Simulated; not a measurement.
# Dielectric response of SrZrO3 (001), SrO faces films, part 6 of 6

Aim: the electronic and static ε of perovskite SrZrO3 (001), SrO faces from films of several thicknesses in a field.

Plane-wave DFT, PBE, built-in PAW (the session's first sound run).

So far. Step 35 (Atoms held, 32 atoms, units 6, field -0.05 V/Å): The dipole is -0.102 e·Å, and the gap on the mesh 3.049 eV. Step 36 (Response with the atoms held, 32 atoms, units 6): The induced dipole is that of a conductor 21.87 Å thick.

## (39) The bulk crystal

This step: plane-wave DFT, PBE, built-in PAW.

System of this step: perovskite SrZrO3. The structure is cubic, space group Pm-3m (No. 221). Conventional cell: a = 4.100 Å, b = 4.100 Å, c = 4.100 Å, α = 90.00°, β = 90.00°, γ = 90.00°. Nearest to Sr lie 12 O at 2.90 Å. Nearest to Zr lie 6 O at 2.05 Å. Nearest to O lie 2 Zr at 2.05 Å and 4 Sr at 2.90 Å. Farther neighbours and most contacts between anions are not listed.

Band edges are better read in the bulk than in a thin slab, where confinement and surface states shift them. The bulk run gives them against its mean potential.

File input.yaml:

```yaml
crystal:
  lattice:
    - [4.1, 0.0, 0.0]
    - [0.0, 4.1, 0.0]
    - [0.0, 0.0, 4.1]
  atoms:
    - { symbol: Sr, position: [0.0, 0.0, 0.0] }
    - { symbol: Zr, position: [0.5, 0.5, 0.5] }
    - { symbol: O, position: [0.5, 0.5, 0.0] }
    - { symbol: O, position: [0.0, 0.5, 0.5] }
    - { symbol: O, position: [0.5, 0.0, 0.5] }
kpoints:
  mp_grid: { grid: [8, 8, 8] }
  band_path: { path: [VBM, CBM], npoints: 1 }
hamiltonian:
  xc: pbe
scf:
  occupations: { method: fixed }
  convergence: { dr2_threshold: 1.0e-09 }
output:
  eigenvalues: true
checkpoint:
  write: bulk.run
  compress: false
  write_wavefunctions: false
```

Run with:

```
$ dft run input.yaml --threads 4 --pin off --max-ram 16384MiB --backend cpu --events-out ev --progress --plain --runs-dir out
```

Numbers of over 12 decimals in the logs are rounded to 6 here.

Output:

```text
[...]
Crystal: 5 atoms, lattice volume = 68.921 Å³
Basis set: ecut = 420 eV, 1357 PW (Γ)
Bands: 25, of which v1, the nominal top of the filled ones, is band 20 counted from 1 (19 counted from 0)
Symmetry: 48 space group operations
[...]
k-points: 35 of 512
[...]
SCF iter   1: F=—  HF=-9439.059164 eV  |F-HF|=—  |Δ(HF+E_count)|=         —  Δρ=1.06e-3  dr2=7.31e-4  ethr=1.77e-3  ⟨swp⟩=5.3  Hψ=3970  notcnv=0  defer=60
[...]
SCF iter   8: F=-9439.061801 eV  HF=-9439.061801 eV  |F-HF|=9.09e-12  |Δ(HF+E_count)|=   2.71e-9  Δρ=2.12e-7  dr2=4.17e-11  ethr=2.50e-12  ⟨swp⟩=10.5  Hψ=3685  notcnv=0
SCF 1 converged in 8 iterations: F = -9439.061801 eV  dr2 = 4.17e-11
[...]
SCF converged after 8 iterations
Free energy (F): -9439.061801 eV
[...]
Internal energy: -9439.061801 eV  (E = F + TS)
E sigma→0 (E₀):  -9439.061801 eV
Fermi energy:    9.479313 eV
[...]
--- Band table (eV; the first three rows and the last of 35) ---
  k-point 0: bands = [... 16 lower, 8.4290, 9.2458, 9.2458, 9.2458, 12.9204, 12.9204, 12.9204, 14.3141, ... 1 higher]
  k-point 1: bands = [... 16 lower, 8.3181, 8.7244, 9.2079, 9.2079, 12.9779, 13.2945, 13.2945, 14.6376, ... 1 higher]
  k-point 2: bands = [... 16 lower, 7.9499, 8.0728, 9.1541, 9.1541, 13.1292, 14.1793, 14.1793, 15.2015, ... 1 higher]
  k-point 34: bands = [... 16 lower, 5.9983, 9.4793, 9.4793, 9.4793, 15.7335, 15.7335, 15.7335, 17.0558, ... 1 higher]
```

Run time: 2.3 s. Hardware: 4 threads of Arm Neoverse V1, shared host; peak memory 0.37 GiB; 8.1 s of CPU time.

Numbers from this step:

```yaml
gap_on_the_k_mesh: 3.441 eV
gap_along_the_path: 3.441 eV
smallest_direct_gap_along_the_path: 3.675 eV
gap_the_smaller_of_path_and_mesh: 3.441 eV
```

The gap is 3.44 eV.

## (40) Band edges against the vacuum, levels PBE

This step: plane-wave DFT, PBE, built-in PAW; band edges against the vacuum, bulk levels by PBE.

System of this step: SrZrO3 (001), SrO faces, 6 units. The cell holds 32 atoms: 7 Sr, 19 O and 6 Zr. Cell: a = 4.100 Å, b = 4.100 Å, c = 42.600 Å, α = 90.0°, β = 90.0°, γ = 90.0°. It derives from SrZrO3 (perovskite SrZrO3). Vacuum lies along c.

The averaged potential in the middle of the thickest slab ties the bulk's levels to the vacuum level.

File align.yaml:

```yaml
surface:
  bulk: { run: bulk.run }
  slab: { run: end6.run, axis: 3 }
  face: plus
  period: 4.1
```

Run with:

```
$ dft align-bands align.yaml -- --threads 4 --pin off
```

Output:

```text
plus face
ionisation energy 4.250 eV
electron affinity 0.809 eV
  bulk: levels by pbe on the potential of pbe; from 19.25 to 23.35 Å its average varies by 0.3795 eV and climbs by -0.0000; the bulk's density to 2.56 % (its layers are strained against the bulk's: take a thicker slab or side, or run the bulk at their strain)
  vacuum: slopes by 0.0000 eV/Å; line-up 10.1150 eV
  the slab's own level stands -0.217 eV from the bulk's
  of the slab's run: its band edges are its mesh's, and a band can turn off it. A run with kpoints.band_path: { path: [VBM, CBM], npoints: 1 } finds the zone's; about 21.300 Å the layers repeat after 4.2049 Å and not after the period of 4.1000 Å: give that distance, and run the bulk at this side's strain, or take a thicker slab or side; the potential's macroscopic average varies by 0.3795 eV from 19.250 to 23.350 Å, more than 0.03 eV: the crystal is too thin there to have an interior, or the window reaches out of it, or the period is not the layers'
```

It took 0.07 s on 4 threads.

Numbers from this step:

```
ionisation energy : 4.250 eV
electron affinity : 0.8088 eV
slab level shift  : -0.2174 eV
```

Check by hand: ionisation energy less affinity, 4.25 − (0.81) = 3.44 eV, is the bulk gap at this level.

The program warns that the averaged potential varies by 0.38 eV in the slab's middle, which these edges carry as an error.

## (41) The bulk with HSE06, k-mesh 6×6×6

This step: plane-wave DFT, HSE06, built-in PAW.

System of this step: perovskite SrZrO3. The structure is cubic, space group Pm-3m (No. 221). Conventional cell: a = 4.100 Å, b = 4.100 Å, c = 4.100 Å, α = 90.00°, β = 90.00°, γ = 90.00°. Nearest to Sr lie 12 O at 2.90 Å. Nearest to Zr lie 6 O at 2.05 Å. Nearest to O lie 2 Zr at 2.05 Å and 4 Sr at 2.90 Å. Farther neighbours and most contacts between anions are not listed.

A hybrid functional removes part of the gap error, and is affordable in the small bulk cell.

input.yaml, the sections that differ from step 39:

```yaml
kpoints:
  mp_grid: { grid: [6, 6, 6] }
hamiltonian:
  xc: hse06
scf:
  occupations: { method: fixed }
  convergence: { dr2_threshold: 1.0e-08 }
checkpoint:
  write: bulk-hse.run
  compress: false
  write_wavefunctions: false
# crystal, output: as in step 39
```

Run with:

```
$ dft run input.yaml --threads 4 --pin off --max-ram 16384MiB --backend cpu --events-out ev --progress --plain --runs-dir out
```

Output:

```text
[...]
davidson cushion auto → on  (no smearing: the cushion is to keep the highest requested band from converging to the state above it; pin scf.eigensolver.cushion to override)
Crystal: 5 atoms, lattice volume = 68.921 Å³
Basis set: ecut = 420 eV, 1357 PW (Γ)
Bands: 25, of which v1, the nominal top of the filled ones, is band 20 counted from 1 (19 counted from 0)
Symmetry: 48 space group operations
[...]
k-points: 20 of 216
[...]
SCF iter   1: F=—  HF=-9439.060657 eV  |F-HF|=—  |Δ(HF+E_count)|=         —  Δρ=1.39e-3  dr2=7.07e-4  ethr=1.77e-3  ⟨swp⟩=2.0  Hψ=3566  notcnv=0
[...]
SCF iter   2: F=-9439.061088 eV  HF=-9439.061056 eV  |F-HF|=3.19e-5  |Δ(HF+E_count)|=   3.99e-4  Δρ=7.17e-4  dr2=1.74e-4  ethr=1.77e-6  ⟨swp⟩=5.5  Hψ=1736  notcnv=0
SCF 1 stopped early in 2 iterations: F = -9439.061088 eV  dr2 = 1.74e-4
[...]
Exchange kernel: α = 0.2500, screened, ω = 0.2079 Å⁻¹, Wigner–Seitz truncation, v(0) = 1046.8248 eV·Å³, q-mesh 6×6×6, nearest image of the exchange supercell L = 24.60 Å, pair-density grid 20×20×20, without the augmentation charges, whose exchange is taken in its separable form by FFT convolution over the k-point mesh (sized by the pseudopotential files, 30×30×30 at the most), smooth part of the exact exchange by density-matrix convolution
Frozen-core exchange: fock
SCF iter   1: F=—  HF=-9443.690142 eV  |F-HF|=—  |Δ(HF+E_count)|=         —  Δρ=1.06e-2  dr2=1.21e-1  ethr=4.35e-6  ⟨swp⟩=7.4  Hψ=2551  notcnv=0
[...]
SCF iter   5: F=—  HF=-9443.665596 eV  |F-HF|=—  |Δ(HF+E_count)|=   1.97e-4  Δρ=1.95e-4  dr2=2.26e-4  ethr=2.18e-8  ⟨swp⟩=3.9  Hψ=2625  notcnv=0
eigensolver tolerance schedule calibrated: the retry pair's looser diagonalisation under-reported the residual by θ = 0.30 (0.17/decade); ethr = c·dr2/N_el runs at the constant in force after the calibration composes with the one it found (an armed cap, an earlier calibration), c = 3.7e-2
SCF iter   6: F=—  HF=-9443.667404 eV  |F-HF|=—  |Δ(HF+E_count)|=   1.81e-3  Δρ=1.12e-3  dr2=7.71e-4  ethr=1.15e-8  ⟨swp⟩=5.8  Hψ=2302  notcnv=0
SCF iter   7: F=-9443.667172 eV  HF=-9443.667173 eV  |F-HF|=3.61e-7  |Δ(HF+E_count)|=   2.31e-4  Δρ=3.53e-5  dr2=5.97e-6  ethr=1.15e-8  ⟨swp⟩=5.0  Hψ=2150  notcnv=0
SCF 2 stopped early in 7 iterations: F = -9443.667172 eV  dr2 = 5.97e-6
[...]
hybrid outer 1: dexx = +2.005e-2 eV, tail = 2.96e-5 eV
[...]
Frozen-core exchange: fock
SCF iter   1: F=—  HF=-9443.667043 eV  |F-HF|=—  |Δ(HF+E_count)|=         —  Δρ=1.26e-4  dr2=9.76e-6  ethr=3.70e-7  ⟨swp⟩=3.2  Hψ=1209  notcnv=0
[...]
SCF iter   4: F=-9443.667041 eV  HF=-9443.667041 eV  |F-HF|=4.51e-9  |Δ(HF+E_count)|=   1.12e-8  Δρ=3.65e-6  dr2=6.05e-9  ethr=1.09e-10  ⟨swp⟩=3.9  Hψ=1422  notcnv=0
SCF 3 converged in 4 iterations: F = -9443.667041 eV  dr2 = 6.05e-9
hybrid outer 2: dexx = +6.447e-7 eV, tail = 1.96e-8 eV, Δε = 1.88e-3 eV (about 5.51e-5 eV left of the loop's levels)
hybrid SCF converged: 2 outer / 11 inner (+2 warm-up), last move |dexx| = 6.45e-7 eV, tail = 1.96e-8 eV
[...]
Free energy (F): -9443.667041 eV
Frozen-core exchange: fock
[...]
Internal energy: -9443.667041 eV  (E = F + TS)
E sigma→0 (E₀):  -9443.667041 eV
Fermi energy:    8.448546 eV
[...]
--- Band table (eV; the first three rows and the last of 20) ---
  k-point 0: bands = [... 16 lower, 7.3044, 8.0921, 8.0921, 8.0921, 13.4021, 13.4021, 13.4021, 14.8005, ... 1 higher]
  k-point 1: bands = [... 16 lower, 7.1230, 7.2529, 8.0277, 8.0277, 13.5093, 14.0594, 14.0594, 15.3417, ... 1 higher]
  k-point 2: bands = [... 16 lower, 6.5986, 6.7934, 7.9574, 7.9574, 13.7559, 15.4478, 15.4478, 16.1917, ... 1 higher]
  k-point 19: bands = [... 16 lower, 4.6556, 8.4485, 8.4485, 8.4485, 16.3496, 16.3496, 16.3496, 17.9303, ... 1 higher]
```

Run time: 16 s. Hardware: 4 threads; peak memory 3 GiB.

This step gave:

* gap on the k-mesh: 4.954 eV

The gap is 4.95 eV.

## (42) Band edges against the vacuum, levels HSE06

This step: plane-wave DFT, PBE, built-in PAW; band edges against the vacuum, bulk levels by HSE06.

System of this step: SrZrO3 (001), SrO faces, 6 units. The cell holds 32 atoms: 7 Sr, 19 O and 6 Zr. Cell: a = 4.100 Å, b = 4.100 Å, c = 42.600 Å, α = 90.0°, β = 90.0°, γ = 90.0°. It derives from SrZrO3 (perovskite SrZrO3). Vacuum lies along c.

The same line-up with the hybrid's levels.

File align.yaml:

```yaml
surface:
  bulk: { run: bulk.run, levels_from: { run: bulk-hse.run } }
  slab: { run: end6.run, axis: 3 }
  face: plus
  period: 4.1
```

Run with:

```
$ dft align-bands align.yaml -- --threads 4 --pin off
```

Output:

```text
plus face
ionisation energy 5.281 eV
electron affinity 0.327 eV
  bulk: levels by hse06 on the potential of pbe; from 19.25 to 23.35 Å its average varies by 0.3795 eV and climbs by -0.0000; the bulk's density to 2.56 % (its layers are strained against the bulk's: take a thicker slab or side, or run the bulk at their strain)
  vacuum: slopes by 0.0000 eV/Å; line-up 10.1150 eV
  of the bulk's run: of the levels' run: its band edges are its mesh's, and a band can turn off it. A run with kpoints.band_path: { path: [VBM, CBM], npoints: 1 } finds the zone's
[...]
```

Elapsed: 0.09 s, on 4 threads.

This step gave:

```
ionisation energy : 5.281 eV
electron affinity : 0.3271 eV
```

Check by hand: ionisation energy less affinity, 5.28 − (0.33) = 4.95 eV, is the bulk gap at this level.

The program warns that the averaged potential varies by 0.38 eV in the slab's middle, which these edges carry as an error.

## (43) Varying the input

This step: plane-wave DFT, PBE, built-in PAW.

System of this step: SrZrO3 (001), SrO faces, 2 units. The cell holds 12 atoms: 3 Sr, 7 O and 2 Zr. Its edges and angles: a = 4.100 Å, b = 4.100 Å, c = 26.200 Å, α = 90.0°, β = 90.0°, γ = 90.0°. It derives from SrZrO3 (perovskite SrZrO3). Vacuum lies along c.

An input spoilt on purpose, to show how the run answers: it repeats the earlier run at 0.05 V/Å, 2 units with efield.axis from 3 to 0, and scf.max_iter set to 50.

File input.yaml:

```yaml
crystal:
  lattice:
    - [4.1, 0.0, 0.0]
    - [0.0, 4.1, 0.0]
    - [0.0, 0.0, 26.2]
  atoms:
    - { symbol: Sr, position: [0.0, 0.0, 0.3491301339] }
    - { symbol: O, position: [0.5, 0.5, 0.3390734137] }
    - { symbol: Zr, position: [0.5, 0.5, 0.4179064555] }
    - { symbol: O, position: [0.0, 0.5, 0.4194534366] }
    - { symbol: O, position: [0.5, 0.0, 0.4194534366] }
    - { symbol: Sr, position: [0.0, 0.0, 0.5000000042] }
    - { symbol: O, position: [0.5, 0.5, 0.5000000035] }
    - { symbol: Zr, position: [0.5, 0.5, 0.5820935425] }
    - { symbol: O, position: [0.0, 0.5, 0.5805465579] }
    - { symbol: O, position: [0.5, 0.0, 0.5805465579] }
    - { symbol: Sr, position: [0.0, 0.0, 0.6508698714] }
    - { symbol: O, position: [0.5, 0.5, 0.6609265864] }
kpoints:
  mp_grid: { grid: [6, 6, 1] }
hamiltonian:
  xc: pbe
scf:
  occupations: { method: fixed }
  convergence: { dr2_threshold: 1.0e-10 }
  max_iter: 50
efield:
  axis: 0
  dipole_correction: true
  ramp_position: 0.97
  ramp_width: 0.06
  amplitude: 0.05
output:
  write_potential: true
  write_density: true
  volumetric_format: npy
```

Run with:

```
$ dft run input.yaml --threads 4 --pin off --max-ram 16384MiB --backend cpu --events-out ev --progress --plain --runs-dir out
```

Output:

```text
Error: invalid value for `efield.axis`: must be in [1, 3]; got 0
```

The job ended after 0.02 s (4 threads; peak memory 0.03 GiB).

The program refused the input before any cycle.

The program's message: “Error: invalid value for `efield.axis`: must be in [1, 3]; got 0”

The fault put into the input: an axis of 0, outside the range 1 to 3.

## (44) The same run with other settings

Another changed input: it repeats the earlier run at 0.05 V/Å, 2 units with scf.lower_state_search to standard, scf.eigensolver.kind to davidson, basis.precision to f64 and kpoints.mp_grid.shift to [0.5, 0.5, 0.0].

Edit input.yaml of step 43 so:

```diff
@@ -19,3 +19,3 @@
 kpoints:
-  mp_grid: { grid: [6, 6, 1] }
+  mp_grid: { grid: [6, 6, 1], shift: [0.5, 0.5, 0.0] }
 hamiltonian:
@@ -25,5 +25,6 @@
   convergence: { dr2_threshold: 1.0e-10 }
-  max_iter: 50
+  lower_state_search: standard
+  eigensolver: { kind: davidson }
 efield:
-  axis: 0
+  axis: 3
   dipole_correction: true
@@ -36 +37,3 @@
   volumetric_format: npy
+basis:
+  precision: f64
```

Output:

```text
[...]
Crystal: 12 atoms, lattice volume = 440.422 Å³
Basis set: ecut = 420 eV, 8591 PW (Γ)
Bands: 60, of which v1, the nominal top of the filled ones, is band 48 counted from 1 (47 counted from 0)
Symmetry: 8 space group operations
k-points: 6 of 36
[...]
SCF iter  15: F=-22991.266957 eV  HF=-22991.266957 eV  |F-HF|=3.64e-12  |Δ(HF+E_count)|=  1.06e-10  Δρ=1.02e-7  dr2=2.54e-11  ethr=1.46e-12 (applied; sched 1.00e-12)  p=0.041 e·Å  D=1.68e-2 V/Å  ΔV_dip=-0.44 eV  dr2_dipole=1.57e-13  V_vac-E_F(+/−)=4.79/4.03 eV  ⟨swp⟩=3.0  Hψ=852  notcnv=0
SCF 1 converged in 15 iterations: F = -22991.266957 eV  dr2 = 2.54e-11
[...]
SCF converged after 15 iterations
[...]
Free energy (F): -22991.266957 eV
[...]
Internal energy: -22991.266957 eV  (E = F + TS)
E sigma→0 (E₀):  -22991.266957 eV
Fermi energy:    0.958455 eV
Dipole field:    D = 0.016799 V/Å  (p = 0.040888 e·Å, saw-weighted, corrected)
Work function:   not extracted (applied field tilts the vacuum); planar V_es + V_field profile in the machine report
[...]
--- Band table (eV; the first three rows and the last of 6) ---
  k-point 0: bands = [... 44 lower, 0.4542, 0.5257, 0.6111, 0.9167, 4.1916, 4.4188, 4.5480, 4.6931, ... 8 higher]
  k-point 1: bands = [... 44 lower, 0.4895, 0.5174, 0.6379, 0.9525, 4.6547, 4.8667, 5.2449, 5.4929, ... 8 higher]
  k-point 2: bands = [... 44 lower, 0.4254, 0.4751, 0.8438, 0.9249, 5.3912, 5.4796, 5.6026, 6.1468, ... 8 higher]
  k-point 5: bands = [... 44 lower, 0.5688, 0.7868, 0.8484, 0.8956, 6.1812, 6.3109, 6.4965, 6.5988, ... 8 higher]
```

Wall time 15 s (4 threads); peak memory 0.84 GiB; 58 s of CPU time.

This step gave:

- gap on the k-mesh: 3.233 eV
- dipole along the normal: 0.04089 e·Å

```tsv
quantity	this run	earlier run	difference
dipole along the normal (e·Å)	0.04089	0.04089	-2.7e-8
gap on the k-mesh (eV)	3.233	3.100	0.13
```

What moves beyond 0.01 in its unit (for the dipole 0.5 % and 5e-5 e·Å): gap on the k-mesh (+0.133 eV).

## (45) Results

| Item | Value |
| --- | --- |
| electronic ε from the thickness series | 4.48 |
| local electronic ε, middle of 6 units | 4.55 |
| ionisation energy, levels by PBE | 4.25 eV |
| electron affinity, levels by PBE | 0.809 eV |
| ionisation energy, levels by HSE06 | 5.28 eV |
| electron affinity, levels by HSE06 | 0.327 eV |

**Reading.** The films give an electronic ε of 4.48; a static ε was not obtained. The slope of the series and the field inside the thickest film give 4.48 and 4.55, in agreement. With relaxed atoms the series gives no finite ε: the film is polar, near an instability or conducts. HSE06 levels deepen the valence edge by 1.03 eV on the same PBE surface dipole. The alignment warns that the averaged potential still varies by 0.38 eV in the slab's middle, which the band edges carry as an error. The in-plane lattice constants are held at typed bulk values. Semilocal functionals tend to overestimate the electronic ε a little.

[Logs are printed without paths, hosts, clocks, repeated set-up lines and the standing remarks that a program may print on its own settings, such as how far it seeks lower states.]

[Hosts, paths, dates, database ids (printed as entryN), source tags and the programs' standing remarks are cut or masked in the printed files.]

[Maps of the electrostatic potential energy from the program leave out the sawtooth potential of an applied field or a dipole correction, so their vacuum need not be flat; planar profiles and work functions include it.]
